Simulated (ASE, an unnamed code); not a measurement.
# Random fluorite-type (Ti, Ce, Zr, Sn, Hf)O2 solid solution (96 atoms): cost and accuracy of settings

One fixed geometry of random fluorite-type (Ti, Ce, Zr, Sn, Hf)O2 solid solution (96 atoms) is solved on a ladder of settings. A setting counts as converged where the r.m.s. difference of forces stays under 1 % of the r.m.s. force.

Program: the unnamed code. Level of theory: Kohn-Sham DFT, PBE, PAW (set soft_2), plane waves. Results are calculated unless marked as measured.

## Step 1: The starting structure

The cell holds 96 atoms: 6 Ce, 64 O, 6 Hf, 8 Ti, 6 Sn and 6 Zr. Cell: a = 10.180 Å, b = 10.180 Å, c = 10.180 Å, α = 90.0°, β = 90.0°, γ = 90.0°. It derives from TiO2 and CeO2, HfO2, ZrO2 and SnO2. Fluorite-type lattice (a = 5.09 Å, the mean of the end members), 2 x 2 x 2 cells, metal sites filled at random with 8 Ti, 6 Ce, 6 Zr, 6 Sn, 6 Hf; not relaxed, displaced by a Gaussian of 0.02 Å.

Limits known from the start: The host structure and its lattice constant were typed by rule, without a check against the phase diagram. The main run has no spin polarisation, so moments on Ce can't form in it, and no Hubbard term. Only the Γ point is sampled in the main run, in a cell whose shortest periodic width is 10 Å. No spin–orbit coupling is included, so levels derived from the heavy atoms are approximate.

## Step 2: Plane-wave single point

This run is the reference for what follows, at a cutoff of 420 eV.

Input file input.yaml:

```yaml
crystal:
  lattice:
    - [10.18, 0.0, 0.0]
    - [0.0, 10.18, 0.0]
    - [0.0, 0.0, 10.18]
  atoms:
    - { symbol: Ce, position: [0.99713, 0.00119, 0.00097] }
    - { symbol: O, position: [0.12647, 0.12381, 0.12283] }
    - { symbol: O, position: [0.37228, 0.37684, 0.37714] }
    - { symbol: Hf, position: [0.99696, 0.25029, 0.25087] }
    - { symbol: O, position: [0.12357, 0.37422, 0.37675] }
    - { symbol: O, position: [0.37398, 0.12197, 0.12793] }
    - { symbol: Ti, position: [0.24879, 0.99836, 0.25103] }
    - { symbol: O, position: [0.37536, 0.12271, 0.37394] }
    - { symbol: O, position: [0.12274, 0.37347, 0.12807] }
    - { symbol: Hf, position: [0.25011, 0.25056, 0.99869] }
    - { symbol: O, position: [0.37794, 0.37396, 0.12844] }
    - { symbol: O, position: [0.12453, 0.12595, 0.37499] }
    - { symbol: Hf, position: [0.99921, 0.00078, 0.50004] }
    - { symbol: O, position: [0.12591, 0.12736, 0.62594] }
    - { symbol: O, position: [0.37308, 0.37592, 0.87401] }
    - { symbol: Ce, position: [0.99926, 0.25071, 0.75034] }
    - { symbol: O, position: [0.12646, 0.36947, 0.87177] }
    - { symbol: O, position: [0.37373, 0.12218, 0.62662] }
    - { symbol: Sn, position: [0.25046, 0.00148, 0.74929] }
    - { symbol: O, position: [0.37554, 0.1252, 0.87347] }
    - { symbol: O, position: [0.12169, 0.37333, 0.62884] }
    - { symbol: Hf, position: [0.25045, 0.25069, 0.50081] }
    - { symbol: O, position: [0.37391, 0.37766, 0.62278] }
    - { symbol: O, position: [0.12774, 0.12479, 0.876] }
    - { symbol: Sn, position: [0.99611, 0.50096, 0.00197] }
    - { symbol: O, position: [0.12335, 0.62886, 0.12531] }
    - { symbol: O, position: [0.37444, 0.8734, 0.37441] }
    - { symbol: Hf, position: [0.99783, 0.74647, 0.24661] }
    - { symbol: O, position: [0.12786, 0.8732, 0.37807] }
    - { symbol: O, position: [0.37263, 0.62508, 0.12557] }
    - { symbol: Sn, position: [0.25282, 0.49767, 0.24752] }
    - { symbol: O, position: [0.37499, 0.62571, 0.37185] }
    - { symbol: O, position: [0.12366, 0.87454, 0.12439] }
    - { symbol: Ti, position: [0.24879, 0.7478, 0.9992] }
    - { symbol: O, position: [0.37555, 0.87438, 0.12748] }
    - { symbol: O, position: [0.12626, 0.62216, 0.3718] }
    - { symbol: Ti, position: [0.00238, 0.49949, 0.49451] }
    - { symbol: O, position: [0.12137, 0.62707, 0.62746] }
    - { symbol: O, position: [0.37835, 0.87335, 0.87697] }
    - { symbol: Ti, position: [0.99954, 0.7469, 0.74608] }
    - { symbol: O, position: [0.12645, 0.87306, 0.87336] }
    - { symbol: O, position: [0.37607, 0.62681, 0.62459] }
    - { symbol: Ti, position: [0.25187, 0.50254, 0.75063] }
    - { symbol: O, position: [0.377, 0.62785, 0.87736] }
    - { symbol: O, position: [0.12342, 0.87748, 0.62184] }
    - { symbol: Zr, position: [0.25167, 0.75166, 0.5003] }
    - { symbol: O, position: [0.37527, 0.87235, 0.62004] }
    - { symbol: O, position: [0.12649, 0.6219, 0.8776] }
    - { symbol: Zr, position: [0.49931, 0.00079, 0.99949] }
    - { symbol: O, position: [0.62408, 0.12722, 0.12254] }
    - { symbol: O, position: [0.87683, 0.37135, 0.37794] }
    - { symbol: Ce, position: [0.49808, 0.24714, 0.24895] }
    - { symbol: O, position: [0.62244, 0.37082, 0.37661] }
    - { symbol: O, position: [0.87218, 0.12498, 0.12425] }
    - { symbol: Sn, position: [0.74648, 0.99889, 0.24898] }
    - { symbol: O, position: [0.87445, 0.12634, 0.37514] }
    - { symbol: O, position: [0.62483, 0.37473, 0.12238] }
    - { symbol: Ce, position: [0.74913, 0.24903, 0.00059] }
    - { symbol: O, position: [0.8775, 0.37663, 0.12638] }
    - { symbol: O, position: [0.62418, 0.1252, 0.37795] }
    - { symbol: Ti, position: [0.49938, 0.99833, 0.50004] }
    - { symbol: O, position: [0.6287, 0.12453, 0.62603] }
    - { symbol: O, position: [0.87499, 0.38042, 0.87614] }
    - { symbol: Hf, position: [0.50031, 0.24696, 0.74987] }
    - { symbol: O, position: [0.62379, 0.37409, 0.87511] }
    - { symbol: O, position: [0.87532, 0.12525, 0.62476] }
    - { symbol: Zr, position: [0.74969, 0.9976, 0.74705] }
    - { symbol: O, position: [0.87435, 0.12672, 0.87823] }
    - { symbol: O, position: [0.62429, 0.37279, 0.62749] }
    - { symbol: Sn, position: [0.74813, 0.24884, 0.49884] }
    - { symbol: O, position: [0.87316, 0.37109, 0.62486] }
    - { symbol: O, position: [0.62487, 0.12425, 0.87388] }
    - { symbol: Zr, position: [0.49995, 0.50311, 0.99499] }
    - { symbol: O, position: [0.62559, 0.62705, 0.12606] }
    - { symbol: O, position: [0.87559, 0.8752, 0.37419] }
    - { symbol: Ti, position: [0.50184, 0.751, 0.25274] }
    - { symbol: O, position: [0.62872, 0.87297, 0.37443] }
    - { symbol: O, position: [0.87512, 0.62341, 0.12924] }
    [... 12 atom lines left out ...]
    - { symbol: Ce, position: [0.75131, 0.50073, 0.75417] }
    - { symbol: O, position: [0.87427, 0.62481, 0.8723] }
    - { symbol: O, position: [0.62625, 0.87452, 0.62536] }
    - { symbol: Zr, position: [0.74824, 0.74968, 0.49802] }
    - { symbol: O, position: [0.87276, 0.87637, 0.62286] }
    - { symbol: O, position: [0.62615, 0.62768, 0.87551] }
kpoints:
  mp_grid: { grid: [1, 1, 1] }
hamiltonian:
  xc: pbe
scf:
  occupations: { method: fermi_dirac, width: 0.05 }
output:
  forces: true
  stress: true
  populations: true
  dos:
    method: { smearing: { sigma: 0.08 } }
    de: 0.1
    projected: { site_lists: { Ce: [Ce], Hf: [Hf], O: [O], Sn: [Sn], Ti: [Ti] } }
  eigenvalues: true
  write_density: true
  write_potential: true
  volumetric_format: npy
  elf: true
```

On the command line:

```bash
> dft run input.yaml --threads 4 --pin off --max-ram 8192MiB --backend cpu --events-out ev --progress --plain --runs-dir out
```

Numbers of over 12 decimals in the logs are rounded to 6 here.

The program printed:

```text
Ce: projections on atomic orbitals take those of the free atom [Kr 4d10] 4f1 5s2 5p6 5d1 6s2, of charge +0.00 (hamiltonian.pseudopotentials.projection_atoms); the dataset's partial waves leave at most 1.4e-5 of an orbital's norm unspanned inside its sphere
Engine: dft, aarch64-unknown-linux-gnu
Pseudopotentials: kind: paw
Pseudopotential: Ce, paw, valence charge 12, recommended cutoff 420 eV (normal), Ce.paw
Pseudopotential: O, paw, valence charge 6, recommended cutoff 420 eV (normal), O.paw
Pseudopotential: Hf, paw, valence charge 26, recommended cutoff 420 eV (normal), Hf.paw
Pseudopotential: Ti, paw, valence charge 12, recommended cutoff 420 eV (normal), Ti.paw
Pseudopotential: Sn, paw, valence charge 14, recommended cutoff 420 eV (normal), Sn.paw
Pseudopotential: Zr, paw, valence charge 12, recommended cutoff 420 eV (normal), Zr.paw
Functional definition: PBE
  parameter kappa = 0.804
  parameter beta = 0.066725
  exchange = pbe_x(kappa = kappa, mu = beta*pi^2/3)
  correlation = pbe_c(beta = beta)
Crystal: 96 atoms, lattice volume = 1054.978 Å³
Basis set: ecut = 420 eV, 20479 PW (Γ), exchange–correlation on 144×144×144 points (8 copies of the dense FFT grid, shifted against one another)
Bands: 528, of which v1, the nominal top of the filled ones, is band 432 counted from 1 (431 counted from 0)
Symmetry: 1 space group operations
Space group: P1 (ITA 1), of the structure as read, at distance tolerance 1.0e-4 Å
k-points: 1
Non-local potential: Ce, projectors of the file, l = 0: 3, l = 1: 2, l = 2: 2, l = 3: 3
Non-local potential: O, projectors of the file, l = 0: 2, l = 1: 2, l = 2: 1
Non-local potential: Hf, projectors of the file, l = 0: 3, l = 1: 2, l = 2: 2, l = 3: 3
Non-local potential: Ti, projectors of the file, l = 0: 3, l = 1: 2, l = 2: 3, l = 3: 1
Non-local potential: Sn, projectors of the file, l = 0: 2, l = 1: 2, l = 2: 2, l = 3: 2
Non-local potential: Zr, projectors of the file, l = 0: 3, l = 1: 2, l = 2: 2, l = 3: 2
PAW form: soft (Blöchl's): semilocal exchange-correlation on the pseudo side does not see the compensation charge
PAW one-centre angular grid: Ce, 590 points (default); XC on 64 Gauss nodes
PAW one-centre angular grid: O, 110 points (default); XC on 64 Gauss nodes
PAW one-centre angular grid: Hf, 590 points (default); XC on 64 Gauss nodes
PAW one-centre angular grid: Ti, 590 points (default); XC on 64 Gauss nodes
PAW one-centre angular grid: Sn, 590 points (default); XC on 64 Gauss nodes
PAW one-centre angular grid: Zr, 590 points (default); XC on 64 Gauss nodes
Initial density: superposition of atomic densities (neutral atoms: chi_scale 0, normalization atom), corrected by the library's trained network
Initial wavefunctions: pseudopotential atomic-orbital guess
Functional: x = pbe(κ = 0.804, μ = 0.219515), c = pbe(β = 0.066725)
SCF iter   1: F=—  HF=-251443.394299 eV  |F-HF|=—  |Δ(HF+E_count)|=         —  Δρ=6.53e-3  dr2=5.36e-1  ethr=1.77e-3  ⟨swp⟩=5.0  Hψ=1750  notcnv=0  defer=22
preconditioner: auto → Resta (q_TF=auto, 2.639 Å⁻¹)  ε∞=6.4  [insulator: Δε(μ)=1.380 eV  Ē_g=13.668 eV  σ=0.050 eV  W_gap=1.00  n_scr=340 (ndim 8)  ℏωp=31.8 eV  f_vac=0.036  D(μ)=0.00/eV (n_scr^D=0)  ε∞_Penn≈6.4]
SCF iter   2: F=—  HF=-251443.318778 eV  |F-HF|=—  |Δ(HF+E_count)|=   7.55e-2  Δρ=3.36e-3  dr2=9.00e-2  ethr=6.21e-5  ⟨swp⟩=2.0  Hψ=1070  notcnv=0  defer=66
SCF iter   3: F=—  HF=-251443.319034 eV  |F-HF|=—  |Δ(HF+E_count)|=   2.56e-4  Δρ=1.92e-3  dr2=4.18e-2  ethr=1.04e-5  ⟨swp⟩=7.0  Hψ=935  notcnv=0  defer=66
SCF iter   4: F=—  HF=-251443.319491 eV  |F-HF|=—  |Δ(HF+E_count)|=   4.57e-4  Δρ=8.43e-4  dr2=8.36e-3  ethr=4.83e-6  ⟨swp⟩=6.0  Hψ=925  notcnv=0  defer=66
SCF iter   5: F=—  HF=-251443.320190 eV  |F-HF|=—  |Δ(HF+E_count)|=   6.99e-4  Δρ=3.41e-4  dr2=1.70e-3  ethr=9.67e-7  ⟨swp⟩=2.0  Hψ=1071  notcnv=0  defer=65
SCF iter   6: F=—  HF=-251443.320602 eV  |F-HF|=—  |Δ(HF+E_count)|=   4.12e-4  Δρ=2.12e-4  dr2=6.34e-4  ethr=1.97e-7  ⟨swp⟩=2.0  Hψ=886  notcnv=0  defer=65
SCF iter   7: F=—  HF=-251443.320811 eV  |F-HF|=—  |Δ(HF+E_count)|=   2.09e-4  Δρ=1.14e-4  dr2=1.60e-4  ethr=7.34e-8  ⟨swp⟩=2.0  Hψ=889  notcnv=0  defer=65
SCF iter   8: F=—  HF=-251443.320831 eV  |F-HF|=—  |Δ(HF+E_count)|=   2.02e-5  Δρ=4.57e-5  dr2=2.20e-5  ethr=1.85e-8  ⟨swp⟩=2.0  Hψ=895  notcnv=0  defer=65
SCF iter   9: F=—  HF=-251443.317596 eV  |F-HF|=—  |Δ(HF+E_count)|=   3.23e-3  Δρ=2.53e-5  dr2=7.05e-6  ethr=2.55e-9  ⟨swp⟩=2.0  Hψ=893  notcnv=0  defer=65
SCF iter  10: F=—  HF=-251443.317600 eV  |F-HF|=—  |Δ(HF+E_count)|=   3.95e-6  Δρ=1.44e-5  dr2=2.38e-6  ethr=8.16e-10  ⟨swp⟩=2.0  Hψ=884  notcnv=0  defer=65
SCF iter  11: F=—  HF=-251443.317601 eV  |F-HF|=—  |Δ(HF+E_count)|=   2.68e-7  Δρ=4.98e-6  dr2=2.42e-7  ethr=2.76e-10  ⟨swp⟩=2.0  Hψ=895  notcnv=0  defer=65
SCF iter  12: F=-251443.317601 eV  HF=-251443.317601 eV  |F-HF|=1.96e-8  |Δ(HF+E_count)|=   1.38e-7  Δρ=2.55e-6  dr2=7.09e-8  ethr=1.16e-11  ⟨swp⟩=16.0  Hψ=4126  notcnv=0
SCF 1 converged in 12 iterations: F = -251443.317601 eV  dr2 = 7.09e-8
  greatest PAW one-centre occupation: 0.999 electrons in one spin orbital (limit 2), on the Hf atom at site 12 (counted from 0), in its partial waves of l = 3
SCF converged after 12 iterations
Free energy (F): -251443.317601 eV
Harris-Foulkes:  -251443.317601 eV  (|F-HF|=1.96e-8)
Internal energy: -251443.317594 eV  (E = F + TS)
E sigma→0 (E₀):  -251443.317597 eV
Entropy (-TS):   -0.000007 eV (-0.000 meV/atom)
Fermi energy:    13.185575 eV
--- Per-component energies (eV) ---
  E_band       = -1416.286072
  E_kinetic    = 21473.405201
  E_local      = -73899.380523  (includes V_loc(G=0)·N_el)
  E_nonlocal   = -4480.065951
  E_hartree    = 32454.630661
  E_xc         = -11990.971977
  E_vxc        = -11924.053097  (∫ρ·V_xc dr)
  E_paw        = -135447.745555  (= ΣΔE_a)
  E_vpaw       = 2504.383484  (= ΣTr[D̂ρ^β])
  E_aug_tail   = 0.159526  (compensation charges beyond the density's cutoff)
  E_ewald      = -79553.348975
  E_smearing   = -0.000007  (= −TS)
  E_closure    = -0.000000  (closes the sum)
  Σ components = -251443.317601   (vs F -251443.317601, Δ=0.00e0)
--- Forces (eV/Å), atoms counted from 1 ---
  atom   1  Ce     1.36019983    -0.69436703    -0.54958363
  atom   2  O      1.08443398     0.97038498     1.71369259
  atom   3  O     -0.88742600     0.68691879     0.87088534
  atom   4  Hf     0.64989292    -0.33692281     0.22434901
  atom   5  O     -0.54147795     0.48595393     0.49345321
  atom   6  O     -1.51304754    -1.34328288    -1.17738161
  atom   7  Ti     0.00980234    -0.30980385    -0.24573316
  atom   8  O     -1.14811086    -1.82372428     1.68211350
  atom   9  O      0.39167537     0.36758412    -0.45520881
  atom  10  Hf    -0.31506151    -0.27702260    -0.03270964
  atom  11  O     -1.51214623     1.15620399    -1.82021667
  atom  12  O      0.28761685    -0.44322337    -0.50970428
  atom  13  Hf     0.19389469    -0.19767309    -0.01088463
  atom  14  O      1.09787687    -1.32372031    -1.31703318
[...]
atom  95  O      0.76872959    -0.46828491     0.54082527
  atom  96  O     -1.60222734     1.27485682     0.58056073
  max |Σ_I F_I| component: 3.43e-5 eV/Å
--- Stress (GPa, compression-positive) ---
        7.109708       0.026435      -0.154147
        0.026435       7.342092      -0.229744
       -0.154147      -0.229744       6.966994
  P = ⅓ Tr σ = 7.1396 GPa (71.396 kbar)
--- Band table (eV) ---
  k-point 0: bands = ["-48.6319", "-48.5830", "-48.5654", "-48.5324", [... 512 levels ...], "16.2823", "16.2896", "16.3082", "16.4158", "16.5162", "16.6171", "16.7245", "16.7707", "16.8109", "16.8628", "16.9259", "16.9687"]
--- Löwdin populations: 96 sites ---
  site symbol       q [e]
     0     Ce     11.3359
     1      O      6.5947
     2      O      6.6655
[...]
95      O      6.5831
  spilling = 0.003491 (of n_electrons = 864.000000)
```

Wall time 35 s (4 threads of Arm Neoverse V2, shared host); peak memory 1.9 GiB.

The run gave:

- free energy: -251443.3176 eV
- free energy per atom: -2619.2012 eV/atom
- SCF cycles: 12
- pressure: 7.14 GPa
- r.m.s. force component: 0.8702 eV/Å
- longest force: 3.624 eV/Å
- Fermi energy: 13.19 eV
- gap (highest filled to lowest empty level): 1.333 eV
- spilling of the projection: 0.003491

The r.m.s. force component of 0.87 eV/Å and the pressure of 7.1 GPa set the scale for the differences below.

## Step 3: Cutoff 250 eV

A lower cutoff means fewer plane waves; the question is what that does to the forces. It goes from 420 to 250 eV.

input.yaml, the sections that differ from step 2:

```yaml
output:
  forces: true
  stress: true
  populations: intrinsic
  dos:
    method: { smearing: { sigma: 0.15 } }
    de: 0.1
    projected: { site_lists: { Ce: [Ce], Hf: [Hf], O: [O], Sn: [Sn], Ti: [Ti] } }
  eigenvalues: true
basis:
  ecutwfc: "250 eV"
# crystal, kpoints, hamiltonian, scf: as in step 2
```

The program printed:

```text
Warning: basis.ecutwfc = 250 eV is below the records' recommended 420 eV, and the density's cutoff is lower with it unless basis.ecutrho_ratio is high enough to keep the records' density cutoff: compare with a run at a higher cutoff
[...]
Crystal: 96 atoms, lattice volume = 1054.978 Å³
Basis set: ecut = 250 eV, 9459 PW (Γ), exchange–correlation on 108×108×108 points (8 copies of the dense FFT grid, shifted against one another)
Bands: 528, of which v1, the nominal top of the filled ones, is band 432 counted from 1 (431 counted from 0)
Symmetry: 1 space group operations
[...]
k-points: 1
[...]
SCF iter   1: F=—  HF=-251308.412258 eV  |F-HF|=—  |Δ(HF+E_count)|=         —  Δρ=5.82e-2  dr2=1.17e1  ethr=1.77e-3  ⟨swp⟩=5.0  Hψ=1674  notcnv=0  defer=14
[...]
SCF iter  14: F=-251304.140489 eV  HF=-251304.140489 eV  |F-HF|=2.69e-8  |Δ(HF+E_count)|=   2.22e-8  Δρ=1.93e-6  dr2=4.56e-8  ethr=1.16e-11  ⟨swp⟩=9.0  Hψ=1936  notcnv=0
SCF 1 converged in 14 iterations: F = -251304.140489 eV  dr2 = 4.56e-8
[...]
SCF converged after 14 iterations
Free energy (F): -251304.140489 eV
[...]
Internal energy: -251304.140455 eV  (E = F + TS)
E sigma→0 (E₀):  -251304.140472 eV
Entropy (-TS):   -0.000033 eV (-0.000 meV/atom)
Fermi energy:    13.178499 eV
[...]
--- Forces (eV/Å), atoms counted from 1 ---
  atom   1  Ce     1.31767886    -0.62767898    -0.42174074
  atom   2  O      0.85701941     0.98211022     1.53724831
  atom   3  O     -0.82658939     0.52719271     0.81674929
  atom   4  Hf     0.67915132    -0.34052606     0.24069763
  atom   5  O     -0.61584716     0.47511661     0.58653817
  atom   6  O     -1.33620939    -1.18800666    -1.18962769
  atom   7  Ti     0.01886209    -0.28791188    -0.21514631
  atom   8  O     -1.07532592    -1.55577132     1.60689811
  atom   9  O      0.44136011     0.32523915    -0.51048584
  atom  10  Hf    -0.29328968    -0.27233210    -0.01946327
  atom  11  O     -1.41163794     0.92246390    -1.76178208
  atom  12  O      0.19593178    -0.38517021    -0.44107586
  atom  13  Hf     0.19038736    -0.18306095    -0.02889971
  atom  14  O      0.94522190    -1.20214645    -1.27168584
[...]
atom  95  O      0.57803221    -0.29738937     0.47523192
  atom  96  O     -1.49779710     1.08464391     0.61900728
  max |Σ_I F_I| component: 9.13e-5 eV/Å
--- Stress (GPa, compression-positive) ---
        6.506796       0.103203      -0.091242
        0.103203       6.730028      -0.275135
       -0.091242      -0.275135       6.374191
  P = ⅓ Tr σ = 6.5370 GPa (65.370 kbar)
--- Band table (eV) ---
[...]
--- intrinsic populations: 96 sites ---
  site symbol       q [e]
     0     Ce     11.3689
     1      O      6.6381
     2      O      6.7192
[...]
95      O      6.6252
  spilling = -0.000000 (of n_electrons = 864.000000)
```

Elapsed: 20 s, on 4 threads; peak memory 1.2 GiB; 72 s of CPU time.

The program notes that the cutoff lies under the one recommended for these potentials.

Forces differ from the reference by 125 meV/Å r.m.s., 14 % of their size, far over a tolerance of 1 %; the energy by +1450 meV/atom, the pressure by -0.60 GPa and the gap by -0.16 eV. The setting is coarser than the default on purpose.

[end of part 1 of 3]

[Logs are printed without paths, hosts, clocks, repeated set-up lines and the standing remarks that a program may print on its own settings, such as how far it seeks lower states.]

[Hosts, paths, dates, database ids (printed as entryN), source tags and the programs' standing remarks are cut or masked in the printed files.]
